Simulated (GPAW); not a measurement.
## Ti2NS2 MXene monolayer: work function by functional and basis

Aim: the work function of both faces of Ti2NS2 MXene monolayer, and its spread over functionals and bases.

Main program and level: GPAW 26.7.0; GPAW, PAW setups; layer in a repeated cell with vacuum, relaxation of atoms and in-plane cell, in the first sound run; inputs show where later runs differ.

## (1) Set-up

The cell holds 5 atoms: 2 S, 2 Ti and 1 N. Its edges and angles: a = 3.029 Å, b = 3.029 Å, c = 21.936 Å, α = 90.0°, β = 90.0°, γ = 120.0°. Vacuum lies along c.

## (2) Relaxation

The atoms are relaxed first, since the surface dipole, and with it the work function, follows the positions of the outer layers.

run.py reads:

```python
import json
import numpy as np
from ase import Atoms
from ase.filters import FrechetCellFilter
from ase.optimize import BFGS
from gpaw import GPAW, PW

slab = Atoms(
    ['S', 'Ti', 'N', 'Ti', 'S'],
    positions=[
        [-0.00000, 1.74864, 8.00000],
        [1.51437, 0.87432, 9.77267],
        [0.00000, 0.00000, 10.96773],
        [-0.00000, 1.74864, 12.16279],
        [1.51437, 0.87432, 13.93545]],
    cell=[[3.02874, 0.0, 0.0], [-1.51437, 2.62297, 0.0], [0.0, 0.0, 21.9355]],
    pbc=[True, True, True])

slab.calc = GPAW(mode=PW(600), xc='PBE', kpts={'size': (12, 12, 1), 'gamma': True},
                 occupations={'name': 'fermi-dirac', 'width': 0.05}, nbands='160%',
                 convergence={'density': 1e-05}, maxiter=200,
                 symmetry={'tolerance': 1e-3}, txt='slab.txt')
result = {}
# The in-plane cell is free; stress needs a cell that repeats along all three vectors
path = []
opt = BFGS(FrechetCellFilter(slab, mask=[1, 1, 0, 0, 0, 1]), maxstep=0.2)
opt.attach(lambda: path.append((slab.get_potential_energy(), slab.positions.tolist(), slab.get_forces().tolist())))
result['relaxed'] = bool(opt.run(fmax=0.02, steps=45))
result['path'] = path
result['cell'] = slab.cell.tolist()
print('in-plane lattice', slab.cell.cellpar().round(4)[[0, 1, 5]])
energy = slab.get_potential_energy()
fermi = slab.calc.get_fermi_level()
v = slab.calc.get_electrostatic_potential().mean((0, 1)) - fermi
n = slab.calc.get_pseudo_density().mean((0, 1))
L = slab.cell[2, 2]
z = np.arange(len(v)) * L / len(v)
low, high = slab.positions[:, 2].min(), slab.positions[:, 2].max()
below, above = np.interp([low - 5.8, high + 5.8], z, v)
slopes = [np.interp(x, z, np.gradient(v, z)) for x in (low - 5.8, high + 5.8)]
eps = np.array([[slab.calc.get_eigenvalues(k, s) for k in range(len(slab.calc.get_ibz_k_points()))]
                for s in range(slab.calc.get_number_of_spins())]) - fermi
top, bottom = eps[eps < 0].max(), eps[eps > 0].min()
dipole = slab.get_dipole_moment()[2]
print(f'energy {energy:.4f} eV, Fermi level {fermi:.4f} eV, dipole {dipole:.5f} e A')
print(f'potential 5.8 A off the faces, from the Fermi level: lower {below:.4f} eV, upper {above:.4f} eV')
print(f'slope of the potential there: lower {slopes[0]:.5f}, upper {slopes[1]:.5f} eV/A')
print(f'nearest levels on the mesh: {top:.4f} and {bottom:.4f} eV')
print('magnetic moment', round(slab.get_magnetic_moment(), 3))
result.update(energy=energy, fermi=fermi, dipole=dipole, below=below, above=above, slopes=slopes, edges=[top, bottom],
              z=z.tolist(), v=v.tolist(), n=n.tolist(), positions=slab.positions.tolist(),
              forces=slab.get_forces(apply_constraint=False).tolist(), moments=slab.get_magnetic_moments().tolist())
json.dump(result, open('result.json', 'w'))
```

Started as:

```
$ OMP_NUM_THREADS=1 OPENBLAS_NUM_THREADS=1 python run.py
```

What it wrote:

```text
Step          Energy          fmax
BFGS:    0      -36.174754        1.585273
BFGS:    1      -36.295414        1.398672
BFGS:    2      -36.440152        2.223844
BFGS:    3      -36.549757        0.704760
BFGS:    4      -36.596792        0.625275
BFGS:    5      -36.828167        0.038612
BFGS:    6      -36.825891        0.017748
in-plane lattice [  3.1609   3.1609 120.    ]
energy -36.8173 eV, Fermi level -0.4720 eV, dipole -0.00068 e A
potential 5.8 A off the faces, from the Fermi level: lower 5.7393 eV, upper 5.7424 eV
slope of the potential there: lower -0.00073, upper -0.00056 eV/A
nearest levels on the mesh: -0.0165 and 0.0340 eV
magnetic moment 0.0
```

The job ended after 4.7 min (1 thread of AMD EPYC 9B45 (Zen 5), shared host; peak memory 0.41 GiB).

This step gave:

```yaml
dipole_along_the_normal: -6.77e-4 e·Å
levels_nearest_the_fermi_level_on_the_mesh: -0.01646, 0.03399 eV from the Fermi level
```

The electrostatic potential energy of an electron (without an applied field's), less the Fermi level, planar mean oscillates, so the rows of the table below give means over windows of 1.58 Å about each position, cut where the curve ends. Its maxima inside the range that stand out by 2 % of the span (Å: eV): 8.9: -4.82, 10.5: -6.91, 11.4: -6.91, 13.0: -4.81. Its minima: 8.2: -18.8, 9.8: -17.2, 11.0: -12.9, 12.1: -17.2, 13.7: -18.8.

Table of electrostatic potential energy of an electron (without an applied field's), less the Fermi level, planar mean by z; means over each step:

```
z (Å)  electrostatic potential energy of an electron (without an applied field's), less the Fermi level, planar mean (eV)
 0.79                                                                                                                5.74
 2.37                                                                                                                5.74
 3.95                                                                                                                5.74
 5.53                                                                                                                5.71
 7.11                                                                                                                2.41
 8.69                                                                                                               -10.8
10.27                                                                                                               -12.0
11.85                                                                                                               -11.8
13.43                                                                                                               -10.3
15.01                                                                                                                3.83
16.59                                                                                                                5.73
18.17                                                                                                                5.74
19.75                                                                                                                5.74
21.33                                                                                                                5.74
```

The pseudo valence density, planar mean oscillates, so the rows of the table below give means over windows of 1 Å about each position, cut where the curve ends. Its maxima inside the range that stand out by 2 % of the span (Å: e/Å³): 8.6: 0.495, 9.8: 1.41, 10.9: 0.683, 12.1: 1.41, 13.3: 0.495. Its minima: 8.9: 0.438, 10.5: 0.583, 11.4: 0.583, 13.0: 0.438.

Pseudo valence density, planar mean against z; means over each step:

```
z (Å)  pseudo valence density, planar mean (e/Å³)
    4                                      6.5e-6
    5                                      1.5e-4
    6                                     0.00348
    7                                      0.0826
    8                                       0.389
    9                                       0.558
   10                                        1.03
   11                                       0.641
   12                                        1.06
   13                                       0.529
   14                                       0.372
   15                                      0.0692
   16                                     0.00291
   17                                      1.2e-4
```

The relaxation lowered the energy of the cell by 0.656 eV (energies extrapolated to zero smearing; the optimiser's log prints free energies). The largest force left on a free atom is 0.014 eV/Å.

## (3) The slab's potential

With the geometry fixed, the planar mean of the potential gives the vacuum level on each side.

This step: GPAW, PAW setups; slab in vacuum (GPAW 26.7.0).

The cell differs from the one that the last finished run ended in (c 21.936 → 21.464 Å).

run.py, as its differences from that of step 2:

```diff
@@ -3,4 +3,2 @@
 from ase import Atoms
-from ase.filters import FrechetCellFilter
-from ase.optimize import BFGS
 from gpaw import GPAW, PW
@@ -10,23 +8,16 @@
     positions=[
-        [-0.00000, 1.74864, 8.00000],
-        [1.51437, 0.87432, 9.77267],
-        [0.00000, 0.00000, 10.96773],
-        [-0.00000, 1.74864, 12.16279],
-        [1.51437, 0.87432, 13.93545]],
-    cell=[[3.02874, 0.0, 0.0], [-1.51437, 2.62297, 0.0], [0.0, 0.0, 21.9355]],
-    pbc=[True, True, True])
+        [0.00000, 1.82497, 8.00000],
+        [1.58047, 0.91248, 9.55188],
+        [-0.00000, 0.00000, 10.73193],
+        [0.00000, 1.82497, 11.91198],
+        [1.58047, 0.91248, 13.46385]],
+    cell=[[3.16094, -0.0, 0.0], [-1.58047, 2.73746, 0.0], [0.0, 0.0, 21.4638]],
+    pbc=[True, True, False])
 
-slab.calc = GPAW(mode=PW(600), xc='PBE', kpts={'size': (12, 12, 1), 'gamma': True},
+slab.calc = GPAW(mode=PW(500), xc='PBE', kpts={'size': (12, 12, 1), 'gamma': True},
                  occupations={'name': 'fermi-dirac', 'width': 0.05}, nbands='160%',
                  convergence={'density': 1e-05}, maxiter=200,
+                 poissonsolver={'dipolelayer': 'xy'},
                  symmetry={'tolerance': 1e-3}, txt='slab.txt')
 result = {}
-# The in-plane cell is free; stress needs a cell that repeats along all three vectors
-path = []
-opt = BFGS(FrechetCellFilter(slab, mask=[1, 1, 0, 0, 0, 1]), maxstep=0.2)
-opt.attach(lambda: path.append((slab.get_potential_energy(), slab.positions.tolist(), slab.get_forces().tolist())))
-result['relaxed'] = bool(opt.run(fmax=0.02, steps=45))
-result['path'] = path
-result['cell'] = slab.cell.tolist()
-print('in-plane lattice', slab.cell.cellpar().round(4)[[0, 1, 5]])
 energy = slab.get_potential_energy()
```

What it wrote:

```text
energy -36.3540 eV, Fermi level -0.3546 eV, dipole 0.00085 e A
potential 5.8 A off the faces, from the Fermi level: lower 5.7513 eV, upper 5.7334 eV
slope of the potential there: lower 0.00021, upper -0.00021 eV/A
nearest levels on the mesh: -0.0156 and 0.0346 eV
magnetic moment 0.0
```

The job ended after 35 s (1 thread; peak memory 0.26 GiB).

Numbers from this step:

- dipole along the normal: 8.49e-4 e·Å
- levels nearest the Fermi level on the mesh: -0.01559, 0.03456 eV from the Fermi level
- upper work function: 5.733 eV
- lower work function: 5.751 eV

The electrostatic potential energy of an electron (without an applied field's), less the Fermi level, planar mean oscillates, so the rows of the table below give means over windows of 1.53 Å about each position, cut where the curve ends. Its maxima inside the range that stand out by 2 % of the span (Å: eV): 8.7: -4.80, 10.3: -6.94, 11.2: -6.95, 12.7: -4.81. Its minima: 8.0: -18.6, 9.6: -17.2, 10.7: -13.0, 11.9: -17.2, 13.4: -18.6.

Electrostatic potential energy of an electron (without an applied field's), less the Fermi level, planar mean against z; means over each step:

```
z (Å)  electrostatic potential energy of an electron (without an applied field's), less the Fermi level, planar mean (eV)
 0.77                                                                                                                5.75
 2.29                                                                                                                5.75
 3.82                                                                                                                5.75
 5.35                                                                                                                5.72
 6.88                                                                                                                2.45
 8.41                                                                                                               -10.7
 9.95                                                                                                               -12.0
11.47                                                                                                               -12.0
13.00                                                                                                               -10.8
14.53                                                                                                                1.98
16.06                                                                                                                5.70
17.59                                                                                                                5.73
19.12                                                                                                                5.73
20.65                                                                                                                5.73
```

The pseudo valence density, planar mean oscillates, so the rows of the table below give means over windows of 1 Å about each position, cut where the curve ends. Its maxima inside the range that stand out by 2 % of the span (Å: e/Å³): 8.4: 0.488, 9.6: 1.41, 10.7: 0.684, 11.9: 1.41, 13.0: 0.488. Its minima: 8.8: 0.448, 10.3: 0.598, 11.1: 0.598, 12.6: 0.448.

Table of pseudo valence density, planar mean by z; means over each step:

```
z (Å)  pseudo valence density, planar mean (e/Å³)
    4                                      1.4e-5
    5                                      3.1e-4
    6                                     0.00757
    7                                       0.149
    8                                       0.431
    9                                       0.732
   10                                       0.894
   11                                       0.657
   12                                        1.06
   13                                       0.465
   14                                       0.307
   15                                      0.0346
   16                                     0.00135
   17                                      5.6e-5
```

The potential is flat to 2.1e-4 eV/Å where it is read, so the vacuum is wide enough.

## (4) OptPBE vdW: xc = "optPBE-vdW"

The same geometry under optPBE-vdW, to see how far the functional moves the levels against the vacuum (the van der Waals functionals take revPBE setups).

run.py, as its differences from that of step 3:

```diff
@@ -16,3 +16,3 @@
 
-slab.calc = GPAW(mode=PW(500), xc='PBE', kpts={'size': (12, 12, 1), 'gamma': True},
+slab.calc = GPAW(mode=PW(500), xc='optPBE-vdW', kpts={'size': (12, 12, 1), 'gamma': True},
                  occupations={'name': 'fermi-dirac', 'width': 0.05}, nbands='160%',
```

What it wrote:

```text
energy -64.3521 eV, Fermi level -0.5128 eV, dipole 0.00085 e A
potential 5.8 A off the faces, from the Fermi level: lower 5.9740 eV, upper 5.9562 eV
slope of the potential there: lower 0.00021, upper -0.00021 eV/A
nearest levels on the mesh: -0.0121 and 0.0362 eV
magnetic moment 0.0
```

Wall time 45 s (1 thread); peak memory 0.44 GiB.

Numbers from this step:

| Property | Result |
| --- | --- |
| dipole along the normal | 8.48e-4 e·Å |
| levels nearest the Fermi level on the mesh | -0.01213, 0.03617 eV from the Fermi level |
| upper work function | 5.956 eV |
| lower work function | 5.974 eV |

The electrostatic potential energy of an electron (without an applied field's), less the Fermi level, planar mean oscillates, so the rows of the table below give means over windows of 1.53 Å about each position, cut where the curve ends. Its maxima inside the range that stand out by 2 % of the span (Å: eV): 8.7: -4.78, 10.3: -6.89, 11.2: -6.89, 12.7: -4.79. Its minima: 8.0: -18.5, 9.6: -17.2, 10.7: -12.9, 11.9: -17.2, 13.4: -18.6.

Electrostatic potential energy of an electron (without an applied field's), less the Fermi level, planar mean against z; means over each step:

```
z (Å)  electrostatic potential energy of an electron (without an applied field's), less the Fermi level, planar mean (eV)
 0.77                                                                                                                5.97
 2.29                                                                                                                5.97
 3.82                                                                                                                5.97
 5.35                                                                                                                5.94
 6.88                                                                                                                2.58
 8.41                                                                                                               -10.7
 9.95                                                                                                               -11.9
11.47                                                                                                               -12.0
13.00                                                                                                               -10.7
14.53                                                                                                                2.11
16.06                                                                                                                5.92
17.59                                                                                                                5.96
19.12                                                                                                                5.96
20.65                                                                                                                5.96
```

Pseudo valence density, planar mean against z:

```
z (Å)  pseudo valence density, planar mean (e/Å³)
 0.00                                           0
 0.57                                           0
 1.15                                           0
 1.72                                           0
 2.30                                           0
 2.87                                           0
 3.45                                      3.3e-6
 4.02                                      1.3e-5
 4.60                                      7.8e-5
 5.17                                      4.3e-4
 5.75                                     0.00241
 6.32                                      0.0144
 6.90                                      0.0873
 7.47                                       0.351
 8.05                                       0.409
 8.62                                       0.449
 9.20                                       0.877
 9.77                                        1.17
10.35                                       0.598
10.92                                       0.664
11.50                                       0.810
12.07                                        1.26
12.65                                       0.446
13.22                                       0.483
13.80                                       0.420
14.37                                       0.152
14.95                                      0.0264
15.52                                     0.00433
16.10                                      7.6e-4
16.67                                      1.4e-4
17.25                                      2.5e-5
17.82                                      3.7e-6
18.40                                      1.6e-6
18.97                                           0
19.55                                           0
20.12                                           0
20.70                                           0
21.27                                           0
```

Force by atom:

```
atom  x (eV/Å)  y (eV/Å)  z (eV/Å)   size
  S1     0.000     0.000    -0.164  0.164
 Ti2     0.000     0.000     0.003  0.003
  N3     0.000     0.000     0.000  0.000
 Ti4     0.000     0.000    -0.003  0.003
  S5     0.000     0.000     0.164  0.164
```

The upper face's work function is 5.956 eV, against 5.733 eV in the first plane-wave PBE run at this geometry.

[end of part 1 of 2]

[Logs are printed without paths, hosts, clocks, repeated set-up lines and the standing remarks that a program may print on its own settings, such as how far it seeks lower states.]

[Hosts, paths, dates, database ids (printed as entryN), source tags and the programs' standing remarks are cut or masked in the printed files.]
